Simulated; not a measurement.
# InAs: band edges, effective masses and transport

Wanted: the gap, valleys, effective masses and constant-relaxation-time transport of InAs.

Main program and level: unnamed code; DFT r2SCAN, scalar-relativistic, plane waves, PAW; PAW set soft_1.

### 1. The structure

It takes space group F-43m (No. 216, cubic). Conventional cell: a = 6.058 Å, b = 6.058 Å, c = 6.058 Å, α = 90.00°, β = 90.00°, γ = 90.00°. Nearest to In lie 4 As at 2.62 Å. Nearest to As lie 4 In at 2.62 Å. Farther neighbours are not listed.

### 2. A first look on a coarse mesh

A cheap first run: it tells metal from semiconductor and sets the mesh and the occupations of what follows.

File input.yaml:

```yaml
crystal:
  lattice:
    - [0.0, 3.029, 3.029]
    - [3.029, 0.0, 3.029]
    - [3.029, 3.029, 0.0]
  atoms:
    - { symbol: In, position: [0.0, 0.0, 0.0] }
    - { symbol: As, position: [0.25, 0.25, 0.25] }
kpoints:
  mp_grid: { grid: [6, 6, 6] }
hamiltonian:
  xc: r2scan
  pseudopotentials: { kind: paw, paw: { folder: soft_1 } }
scf:
  occupations: { method: gaussian, width: 0.1 }
output:
  forces: true
  stress: true
  eigenvalues: true
```

The run is started by

```
dft run input.yaml --threads 4 --pin off --max-ram 16384MiB --backend cpu --events-out ev --progress --plain --runs-dir out
```

Numbers of over 12 decimals in the logs are rounded to 6 here.

The log of the run:

```text
Engine: dft, aarch64-unknown-linux-gnu
Pseudopotentials: kind: paw
Pseudopotential: In, paw, valence charge 13, recommended cutoff 500 eV (meta_gga), soft_1/In.paw
Pseudopotential: As, paw, valence charge 15, recommended cutoff 500 eV (meta_gga), soft_1/As.paw
Functional definition: r2SCAN
  parameter k0 = 0.174
  parameter k1 = 0.065
  parameter a1 = 4.9479
  exchange = r2scan_x(k0 = k0, k1 = k1, a1 = a1)
  correlation = r2scan_c
Crystal: 2 atoms, lattice volume = 55.581 Å³
Basis set: ecut = 500 eV, 1411 PW (Γ), exchange–correlation on 128×128×128 points (64 copies of the dense FFT grid, shifted against one another)
Bands: 18, of which v1, the nominal top of the filled ones, is band 14 counted from 1 (13 counted from 0)
Symmetry: 24 space group operations
Space group: F-43m (ITA 216), of the structure as read, at distance tolerance 3.8e-5 Å
k-points: 16 of 216 (time reversal used)
Non-local potential: In, projectors of the file, l = 0: 2, l = 1: 2, l = 2: 2, l = 3: 1
Non-local potential: As, projectors of the file, l = 0: 2, l = 1: 2, l = 2: 3, l = 3: 1
PAW form: soft (Blöchl's): semilocal exchange-correlation on the pseudo side does not see the compensation charge
PAW frozen core: In, regenerated for the run's functional (the file was generated under x = pbe(κ = 0.804, μ = 0.219515), c = pbe(β = 0.066725))
PAW frozen core: As, regenerated for the run's functional (the file was generated under x = pbe(κ = 0.804, μ = 0.219515), c = pbe(β = 0.066725))
PAW one-centre angular grid: In, 590 points (default); XC on 160 Gauss nodes
PAW one-centre angular grid: As, 590 points (default); XC on 160 Gauss nodes
Initial density: superposition of atomic densities (chi_scale 0.1, normalization cell, long waves kept (reshape's long-wave potential 0.00 eV rms))
Initial wavefunctions: pseudopotential atomic-orbital guess
Functional: x = r2scan, c = r2scan; τ floored in thin density (d = 2e-4 eV/Å³)
iter 1 solved again at ethr=1.71e-3 eV; its pass at ethr=3.10e-3 eV (dr2=4.80e-1 eV) is discarded
SCF iter   1: F=—  HF=-10477.216505 eV  |F-HF|=—  |Δ(HF+E_count)|=         —  Δρ=3.27e-2  dr2=4.83e-1  dr2_τ=1.19e-2  ethr=1.71e-3  ⟨swp⟩=1.0  Hψ=1814  notcnv=0
preconditioner: auto → none  [insulator: Δε(μ)=0.148 eV  Ē_g=15.559 eV  σ=0.100 eV  W_gap=0.68  n_scr=14 (ndim 8)  ℏωp=21.1 eV  f_vac=0.009  D(μ)=0.10/eV (n_scr^D=0)  ε∞_Penn≈2.8]
SCF iter   2: F=—  HF=-10477.219835 eV  |F-HF|=—  |Δ(HF+E_count)|=   3.33e-3  Δρ=1.53e-2  dr2=8.76e-2  dr2_τ=1.11e-3  ethr=1.71e-3  ⟨swp⟩=2.2  Hψ=392  notcnv=0
SCF iter   3: F=—  HF=-10477.229468 eV  |F-HF|=—  |Δ(HF+E_count)|=   9.63e-3  Δρ=2.65e-3  dr2=6.47e-3  dr2_τ=1.66e-4  ethr=3.13e-4  ⟨swp⟩=2.0  Hψ=584  notcnv=0
SCF iter   4: F=—  HF=-10477.226557 eV  |F-HF|=—  |Δ(HF+E_count)|=   2.91e-3  Δρ=7.86e-4  dr2=2.06e-4  dr2_τ=6.47e-6  ethr=2.31e-5  ⟨swp⟩=2.0  Hψ=512  notcnv=0
SCF iter   5: F=—  HF=-10477.226582 eV  |F-HF|=—  |Δ(HF+E_count)|=   2.57e-5  Δρ=2.38e-4  dr2=1.05e-5  dr2_τ=4.04e-7  ethr=7.36e-7  ⟨swp⟩=2.0  Hψ=430  notcnv=0
SCF iter   6: F=—  HF=-10477.226590 eV  |F-HF|=—  |Δ(HF+E_count)|=   8.01e-6  Δρ=6.61e-5  dr2=1.05e-6  dr2_τ=3.21e-8  ethr=3.73e-8  ⟨swp⟩=2.0  Hψ=513  notcnv=0
SCF iter   7: F=-10477.226591 eV  HF=-10477.226591 eV  |F-HF|=2.75e-9  |Δ(HF+E_count)|=   3.82e-7  Δρ=3.61e-6  dr2=9.60e-9  dr2_τ=1.31e-10  ethr=3.57e-10  ⟨swp⟩=4.2  Hψ=1515  notcnv=0
SCF 1 converged in 7 iterations: F = -10477.226591 eV  dr2 = 9.60e-9
  greatest PAW one-centre occupation: 0.999 electrons in one spin orbital (limit 2), on the As atom at site 1 (counted from 0), in its partial waves of l = 2
SCF converged after 7 iterations
Free energy (F): -10477.226591 eV
Harris-Foulkes:  -10477.226591 eV  (|F-HF|=2.75e-9)
Internal energy: -10477.226317 eV  (E = F + TS)
E sigma→0 (E₀):  -10477.226454 eV
Entropy (-TS):   -0.000273 eV (-0.137 meV/atom)
Fermi energy:    7.504936 eV
--- Per-component energies (eV) ---
  E_band       = -336.902120
  E_kinetic    = 316.665842
  E_local      = -3487.274097  (includes V_loc(G=0)·N_el)
  E_nonlocal   = -65.644454
  E_hartree    = 1736.847627
  E_xc         = -197.671260
  E_vxc        = -172.930816  (∫ρ·V_xc dr)
  E_paw        = -6261.038516  (= ΣΔE_a)
  E_vpaw       = -412.045121  (= ΣTr[D̂ρ^β])
  E_aug_tail   = -0.000055  (compensation charges beyond the density's cutoff)
  E_vtau       = 10.635172  (kinetic-family band-sum trace: ∫τ·v_τ [+ j·A + Jᵃ·Aᵃ] dr)
  E_ewald      = -2518.619559
  E_core_change = -0.491845  (= ΣΔE_core)
  E_smearing   = -0.000273  (= −TS)
  E_closure    = -0.000000  (closes the sum)
  Σ components = -10477.226591   (vs F -10477.226591, Δ=0.00e0)
--- Forces (eV/Å), atoms counted from 1 ---
  atom   1  In     0.00000000    -0.00000000    -0.00000000
  atom   2  As    -0.00000000    -0.00000000    -0.00000000
  max |Σ_I F_I| component: 2.14e-16 eV/Å
--- Stress (GPa, compression-positive) ---
        1.502439      -0.000000      -0.000000
        0.000000       1.502439       0.000000
        0.000000       0.000000       1.502439
  P = ⅓ Tr σ = 1.5024 GPa (15.024 kbar)
--- Band table (eV; the first three rows and the last of 16) ---
  k-point 0: bands = [... 10 lower, -4.8801, 7.3772, 7.3772, 7.3772, 7.5931, 11.6524, 11.6524, 11.6524]
  k-point 1: bands = [... 10 lower, -4.5858, 4.9350, 7.0613, 7.0613, 8.9605, 12.0727, 12.1065, 12.1065]
  k-point 2: bands = [... 10 lower, -3.8570, 2.6000, 6.5720, 6.5720, 8.8427, 12.4725, 12.4725, 13.9627]
  k-point 15: bands = [... 10 lower, -2.7572, 1.5793, 4.5148, 4.5848, 10.7817, 11.1486, 14.3006, 14.8402]
```

The job ended after 2.4 s (4 threads of Arm Neoverse V1, shared host; peak memory 0.45 GiB).

Numbers from this step:

- free energy: -10477.2266 eV
- energy at zero smearing: -10477.2265 eV
- pressure: 1.502 GPa
- energy per atom: -5238.6132 eV
- volume per atom: 27.79 Å³/atom
- VBM k: 0, 0, 0
- CBM k: 0, 0, 0
- gap on the ground-state mesh: 0.2158 eV
- direct gap on the ground-state mesh: 0.2158 eV

The cell starts compressed (1.5 GPa), and the mesh shows a gap of 0.22 eV.

### 3. Relaxing the structure

Band edges move by tens of meV for each per cent of volume, so cell and ions are relaxed before anything is read from the bands.

input.yaml, the sections that differ from step 2:

```yaml
kpoints:
  mp_grid: { grid: [8, 8, 8] }
scf:
  occupations: { method: gaussian, width: 0.01 }
output:
  forces: true
  stress: true
  eigenvalues: true
  write_density: true
  write_potential: true
  elf: true
  volumetric_format: npy
relax:
  adjacent_minimum: "off"
  f_tol: 0.005
  max_steps: 80
  cell: { stress_tol: 0.05 }
# crystal, hamiltonian: as in step 2
```

The log of the run:

```text
[...]
Crystal: 2 atoms, lattice volume = 55.581 Å³
Basis set: ecut = 500 eV, 1411 PW (Γ), exchange–correlation on 128×128×128 points (64 copies of the dense FFT grid, shifted against one another)
Bands: 18, of which v1, the nominal top of the filled ones, is band 14 counted from 1 (13 counted from 0)
Symmetry: 24 space group operations
[...]
k-points: 29 of 512 (time reversal used)
[...]
SCF iter   7: F=-10477.240027 eV  HF=-10477.240027 eV  |F-HF|=9.62e-10  |Δ(HF+E_count)|=   3.50e-7  Δρ=3.43e-6  dr2=8.49e-9  dr2_τ=1.20e-10  ethr=3.57e-10  ⟨swp⟩=7.0  Hψ=3312  notcnv=0
SCF 1 converged in 7 iterations: F = -10477.240027 eV  dr2 = 8.49e-9
[...]
relax step   1: F+E_penalty+E_count = -10477.24002686 eV  Δ(F+E_penalty+E_count) = +0.000e0 eV  max|allowed force component| = 1.333e-16 eV/Å  Δτ_max = 0.0000 Å  P = +1.497 GPa  Ω = 55.581 Å³  (7 SCF iters, dr2 threshold 1.00e-7 eV, accepted)
Crystal: 2 atoms, lattice volume = 57.552 Å³
Basis set: ecut = 500 eV, 1459 PW (Γ), exchange–correlation on 128×128×128 points (64 copies of the dense FFT grid, shifted against one another)
[...]
SCF iter   6: F=-10477.245068 eV  HF=-10477.245068 eV  |F-HF|=1.44e-8  |Δ(HF+E_count)|=   2.53e-7  Δρ=6.20e-6  dr2=2.59e-8  dr2_τ=3.37e-10  ethr=7.14e-10  ⟨swp⟩=6.9  Hψ=3251  notcnv=0
SCF 2 converged in 6 iterations: F = -10477.245068 eV  dr2 = 2.59e-8
relax step   2: F+E_penalty+E_count = -10477.24506767 eV  Δ(F+E_penalty+E_count) = -5.041e-3 eV  max|allowed force component| = 3.247e-17 eV/Å  Δτ_max = 0.0000 Å  P = -0.585 GPa  Ω = 57.552 Å³  energy of the carried Pulay correction = -1.326e-4 eV  (6 SCF iters, dr2 threshold 2.00e-7 eV, accepted)
Crystal: 2 atoms, lattice volume = 56.984 Å³
[...]
SCF iter   5: F=-10477.246205 eV  HF=-10477.246205 eV  |F-HF|=9.73e-8  |Δ(HF+E_count)|=   5.46e-8  Δρ=1.45e-5  dr2=1.79e-7  dr2_τ=2.41e-9  ethr=7.14e-10  ⟨swp⟩=9.1  Hψ=3726  notcnv=0
SCF 3 converged in 5 iterations: F = -10477.246205 eV  dr2 = 1.79e-7
relax step   3: F+E_penalty+E_count = -10477.24620469 eV  Δ(F+E_penalty+E_count) = -1.137e-3 eV  max|allowed force component| = 2.761e-17 eV/Å  Δτ_max = 0.0000 Å  P = -0.029 GPa  Ω = 56.984 Å³  energy of the carried Pulay correction = -9.486e-5 eV  (5 SCF iters, dr2 threshold 2.00e-7 eV, accepted)
[...]
SCF iter   6: F=-10477.246301 eV  HF=-10477.246301 eV  |F-HF|=5.46e-12  |Δ(HF+E_count)|=  9.00e-10  Δρ=8.70e-8  dr2=5.98e-12  dr2_τ=1.33e-13  ethr=1.00e-12  ⟨swp⟩=4.1  Hψ=2485  notcnv=0
SCF 4 converged in 6 iterations: F = -10477.246301 eV  dr2 = 5.98e-12
relax step   4: F+E_penalty+E_count = -10477.24630096 eV  Δ(F+E_penalty+E_count) = -9.627e-5 eV  max|allowed force component| = 2.335e-17 eV/Å  Δτ_max = 0.0000 Å  P = -0.027 GPa  Ω = 56.984 Å³  stress off target by 2.72e-2 GPa  SCF on the basis re-selected at this cell (its energy is not comparable with the rows above)  (6 SCF iters)
basis re-selected at this cell: Δ(F+E_penalty+E_count) = -9.627e-5 eV, ΔP = +0.001 GPa vs the last step (what re-selecting the basis moved, of the pressure what is left beyond the Pulay correction that the steps carried, after the strain that the cell walked since its last selection, with what the two solves' SCF thresholds leave and, on support functions, any second-order correction that the steps lacked; it is no m [...]
SCF converged after 6 iterations
Free energy (F): -10477.246301 eV
[...]
Internal energy: -10477.246301 eV  (E = F + TS)
E sigma→0 (E₀):  -10477.246301 eV
Fermi energy:    7.088362 eV
[...]
--- Stress (GPa, compression-positive) ---
       -0.027240      -0.000000      -0.000000
       -0.000000      -0.027240       0.000000
       -0.000000       0.000000      -0.027240
  P = ⅓ Tr σ = -0.0272 GPa (-0.272 kbar)
--- Band table (eV; the first three rows and the last of 29) ---
  k-point 0: bands = [... 10 lower, -5.0485, 7.0474, 7.0474, 7.0474, 7.1281, 11.3118, 11.3118, 11.3118]
  k-point 1: bands = [... 10 lower, -4.8878, 5.2478, 6.8623, 6.8623, 8.3711, 11.4476, 11.5893, 11.5893]
  k-point 2: bands = [... 10 lower, -4.4491, 3.4021, 6.4917, 6.4917, 8.5761, 12.0239, 12.0239, 12.5387]
  k-point 28: bands = [... 10 lower, -3.0246, 1.3947, 4.1437, 4.2478, 11.5112, 11.6286, 12.4608, 13.5417]
--- Relaxed structure (3 steps of the walk, 3 accepted, 1 SCFs on fresh bases) ---
  F+E_penalty+E_count = -10477.24630096 eV   max|allowed force component| = 2.335e-17 eV/Å   (the final SCF, on the basis selected at the relaxed cell)
  cell:  # Å, volume = 56.9843 Å³
    - [0, 3.054277, 3.054277]
    - [3.054277, 0, 3.054277]
    - [3.054277, 3.054277, 0]
  atoms:
    - { symbol: In, position: [0, 0, 0] }
    - { symbol: As, position: [0.25, 0.25, 0.25] }
```

It took 9.8 s on 4 threads; peak memory 0.51 GiB; 37 s of CPU time.

The steps of the relaxation:

```
step  energy less that of the first step (eV)  largest force component (eV/Å)  pressure (GPa)  volume (Å³)
   1                                   0.0000                          0.0000            1.50        55.58
   2                                  -0.0050                          0.0000           -0.58        57.55
   3                                  -0.0062                          0.0000           -0.03        56.98
  4*                                  -0.0063                          0.0000           -0.03        56.98
```

Relaxation steps marked * repeat the geometry before them on a plane-wave basis chosen anew for their cell, so energy and pressure can jump there.

Forces are held to the 24 operations that the run works with; a distortion that breaks them can't arise in this run.

```
conventional cell, symmetrised  before  after  change
                         a (Å)   6.058  6.109  +0.8 %
                         b (Å)   6.058  6.109  +0.8 %
                         c (Å)   6.058  6.109  +0.8 %
              volume (Å³/atom)   27.79  28.49  +2.5 %
```

The relaxed structure:

```
In As
1.0
     0.00000    3.05428    3.05428
     3.05428    0.00000    3.05428
     3.05428    3.05428    0.00000
In As
1 1
Direct
  0.00000 0.00000 0.00000
  0.25000 0.25000 0.25000
```

Numbers from this step:

| Quantity | Value |
| --- | --- |
| free energy | -10477.2463 eV |
| pressure | -0.02724 GPa |
| energy per atom | -5238.6232 eV |
| volume per atom | 28.49 Å³/atom |
| gap on the ground-state mesh | 0.08070 eV |
| direct gap on the ground-state mesh | 0.08070 eV |

ELF in the ac plane of a cell with a along [110], b along [-110] and c along [001] of the cube at fractional y = 0.000, with atoms of In and As within 0.2 Å of it. It is the smooth field of the valence electrons, not physical close to the nuclei.

Values, 9 rows by 16 columns, each cell a mean:
```
0.09 0.21 0.49 0.67 0.66 0.60 0.27 0.12 0.09 0.21 0.49 0.67 0.66 0.60 0.27 0.12
0.22 0.44 0.71 0.42 0.33 0.67 0.56 0.25 0.22 0.44 0.71 0.42 0.33 0.67 0.56 0.25
0.17 0.49 0.62 0.30 0.21 0.56 0.58 0.24 0.17 0.49 0.62 0.30 0.21 0.56 0.58 0.24
0.04 0.24 0.53 0.63 0.63 0.59 0.34 0.07 0.04 0.24 0.53 0.63 0.63 0.59 0.34 0.07
0.01 0.04 0.19 0.37 0.40 0.25 0.07 0.01 0.01 0.04 0.19 0.37 0.40 0.25 0.07 0.01
0.03 0.03 0.03 0.05 0.05 0.03 0.02 0.03 0.03 0.03 0.03 0.05 0.05 0.03 0.02 0.03
0.15 0.12 0.05 0.02 0.01 0.03 0.09 0.15 0.15 0.12 0.05 0.02 0.01 0.03 0.09 0.15
0.21 0.22 0.15 0.05 0.04 0.12 0.21 0.22 0.21 0.22 0.15 0.05 0.04 0.12 0.21 0.22
0.04 0.20 0.24 0.29 0.29 0.26 0.23 0.08 0.04 0.20 0.24 0.29 0.29 0.26 0.23 0.08
```
Columns run along a (8.6 Å), rows up along c (6.1 Å), edges of the conventional cell, whose origin can differ from the input's. Atoms in or near the plane, at fractional coordinates: In at (0.50, 0.00), In at (0.00, 0.00), As at (0.75, 0.75), As at (0.25, 0.75).

Valence density in the ac plane of a cell with a along [110], b along [-110] and c along [001] of the cube at fractional y = 0.000, with atoms of In and As within 0.2 Å of it. It is the smooth field of the valence electrons, not physical close to the nuclei.

Values in e/Å³, 9 rows by 16 columns, each cell a mean:
```
 5  1  0  0  0  0  1  4  5  1  0  0  0  0  1  4
 0  0  1  6 10  1  0  0  0  0  1  6 10  1  0  0
 0  0  1 11 18  1  0  0  0  0  1 11 18  1  0  0
 0  0  0  1  1  0  0  0  0  0  0  1  1  0  0  0
 0  0  0  0  0  0  0  0  0  0  0  0  0  0  0  0
 0  0  0  0  0  0  0  0  0  0  0  0  0  0  0  0
 0  0  0  0  0  0  0  0  0  0  0  0  0  0  0  0
 1  0  0  0  0  0  0  1  1  0  0  0  0  0  0  1
 7  2  0  0  0  0  1  5  7  2  0  0  0  0  1  5
```
Columns run along a (8.6 Å), rows up along c (6.1 Å), edges of the conventional cell, whose origin can differ from the input's. Atoms in or near the plane, at fractional coordinates: In at (0.50, 0.00), In at (0.00, 0.00), As at (0.75, 0.75), As at (0.25, 0.75).

Electrostatic potential energy in the ac plane of a cell with a along [110], b along [-110] and c along [001] of the cube at fractional y = 0.000, with atoms of In and As within 0.2 Å of it. With pseudopotentials it is smooth inside the atoms' cores, unlike the true potential.

Ten even steps from '_' (-30 eV) to '@' (12 eV), each cell a mean:
```
____--##%%%%%%%%%%++..______--##%%%%%%%%%%++..__
..::**%%##++++**####==....::**%%##++++**####==..
**##%%##++##%%****%%##****##%%##++##%%****%%##**
%%@@%%****@@@@%%++%%@@@@%%@@%%****@@@@%%++%%@@@@
@@@@@@**++@@@@##++%%@@@@@@@@@@**++@@@@##++%%@@@@
@@@@@@%%++++**++##@@@@@@@@@@@@%%++++**++##@@@@@@
@@@@@@@@%%######@@@@@@@@@@@@@@@@%%######@@@@@@@@
@@@@@@@@@@@@@@@@@@@@@@@@@@@@@@@@@@@@@@@@@@@@@@@@
@@@@@@@@@@@@@@@@@@@@@@@@@@@@@@@@@@@@@@@@@@@@@@@@
@@@@@@@@@@@@@@@@@@@@@@@@@@@@@@@@@@@@@@@@@@@@@@@@
@@@@@@@@@@@@@@@@@@@@@@@@@@@@@@@@@@@@@@@@@@@@@@@@
@@@@@@@@@@@@@@@@@@@@@@@@@@@@@@@@@@@@@@@@@@@@@@@@
%%%%@@@@@@@@@@@@@@@@%%%%%%%%@@@@@@@@@@@@@@@@%%%%
--++##%%@@@@@@@@@@%%**==--++##%%@@@@@@@@@@%%**==
__..==%%@@@@@@@@%%**::____..==%%@@@@@@@@%%**::__
____::##@@@@@@@@%%++________::##@@@@@@@@%%++____
```
Columns run along a (8.6 Å; values clipped at the 3rd and 97th percentile), rows up along c (6.1 Å), edges of the conventional cell, whose origin can differ from the input's. Atoms in or near the plane, at fractional coordinates: In at (0.50, 0.00), In at (0.00, 0.00), As at (0.75, 0.75), As at (0.25, 0.75).

### 4. Tight relaxation

The runs that follow take small differences, which need a base closer to rest than an ordinary relaxation gives.

input.yaml, the sections that differ from step 3:

```yaml
crystal:
  lattice:
    - [0.0, 3.0542770829, 3.0542770829]
    - [3.0542770829, 0.0, 3.0542770829]
    - [3.0542770829, 3.0542770829, 0.0]
  atoms:
    - { symbol: In, position: [0.0, 0.0, 0.0] }
    - { symbol: As, position: [0.25, 0.25, 0.25] }
output:
  forces: true
  stress: true
  eigenvalues: true
relax:
  adjacent_minimum: "off"
  f_tol: 0.001
  max_steps: 60
  cell: { stress_tol: 0.01 }
# kpoints, hamiltonian, scf: as in step 3
```

The log of the run:

```text
[...]
Crystal: 2 atoms, lattice volume = 56.984 Å³
Basis set: ecut = 500 eV, 1459 PW (Γ), exchange–correlation on 128×128×128 points (64 copies of the dense FFT grid, shifted against one another)
Bands: 18, of which v1, the nominal top of the filled ones, is band 14 counted from 1 (13 counted from 0)
Symmetry: 24 space group operations
[...]
k-point 28: bands = [... 10 lower, -3.0195, 1.3989, 4.1478, 4.2519, 11.5194, 11.6349, 12.4682, 13.5481]
--- Relaxed structure (3 steps of the walk, 3 accepted, 1 SCFs on fresh bases) ---
[...]
cell:  # Å, volume = 56.9575 Å³
    - [0, 3.053798, 3.053798]
    - [3.053798, 0, 3.053798]
    - [3.053798, 3.053798, 0]
  atoms:
    - { symbol: In, position: [0, 0, 0] }
    - { symbol: As, position: [0.250000, 0.250000, 0.250000] }
[key lines of the parts left out:]
SCF converged after 5 iterations
Free energy (F): -10477.246305 eV
Fermi energy:    7.095667 eV
P = ⅓ Tr σ = -0.0001 GPa (-0.001 kbar)
```

It took 8.4 s on 4 threads; peak memory 0.51 GiB.

Little changed from the start: no atom moved by 0.005 Å and no cell edge by 0.1 %.

This step gave:

- pressure: -6.92e-5 GPa
- volume per atom: 28.48 Å³/atom
- gap on the ground-state mesh: 0.08328 eV
- direct gap on the ground-state mesh: 0.08328 eV

Between step 3 and this run (other force threshold) the value for the gap on the ground-state mesh moves from 0.0807 eV to 0.0833 eV.

(Continued in part 2 of 2.)

[Launcher and loader lines and one remark on files are left out of these logs.]

[Logs are printed without paths, hosts, clocks, repeated set-up lines and the standing remarks that a program may print on its own settings, such as how far it seeks lower states.]

[Hosts, paths, dates, database ids (printed as entryN), source tags and the programs' standing remarks are cut or masked in the printed files.]
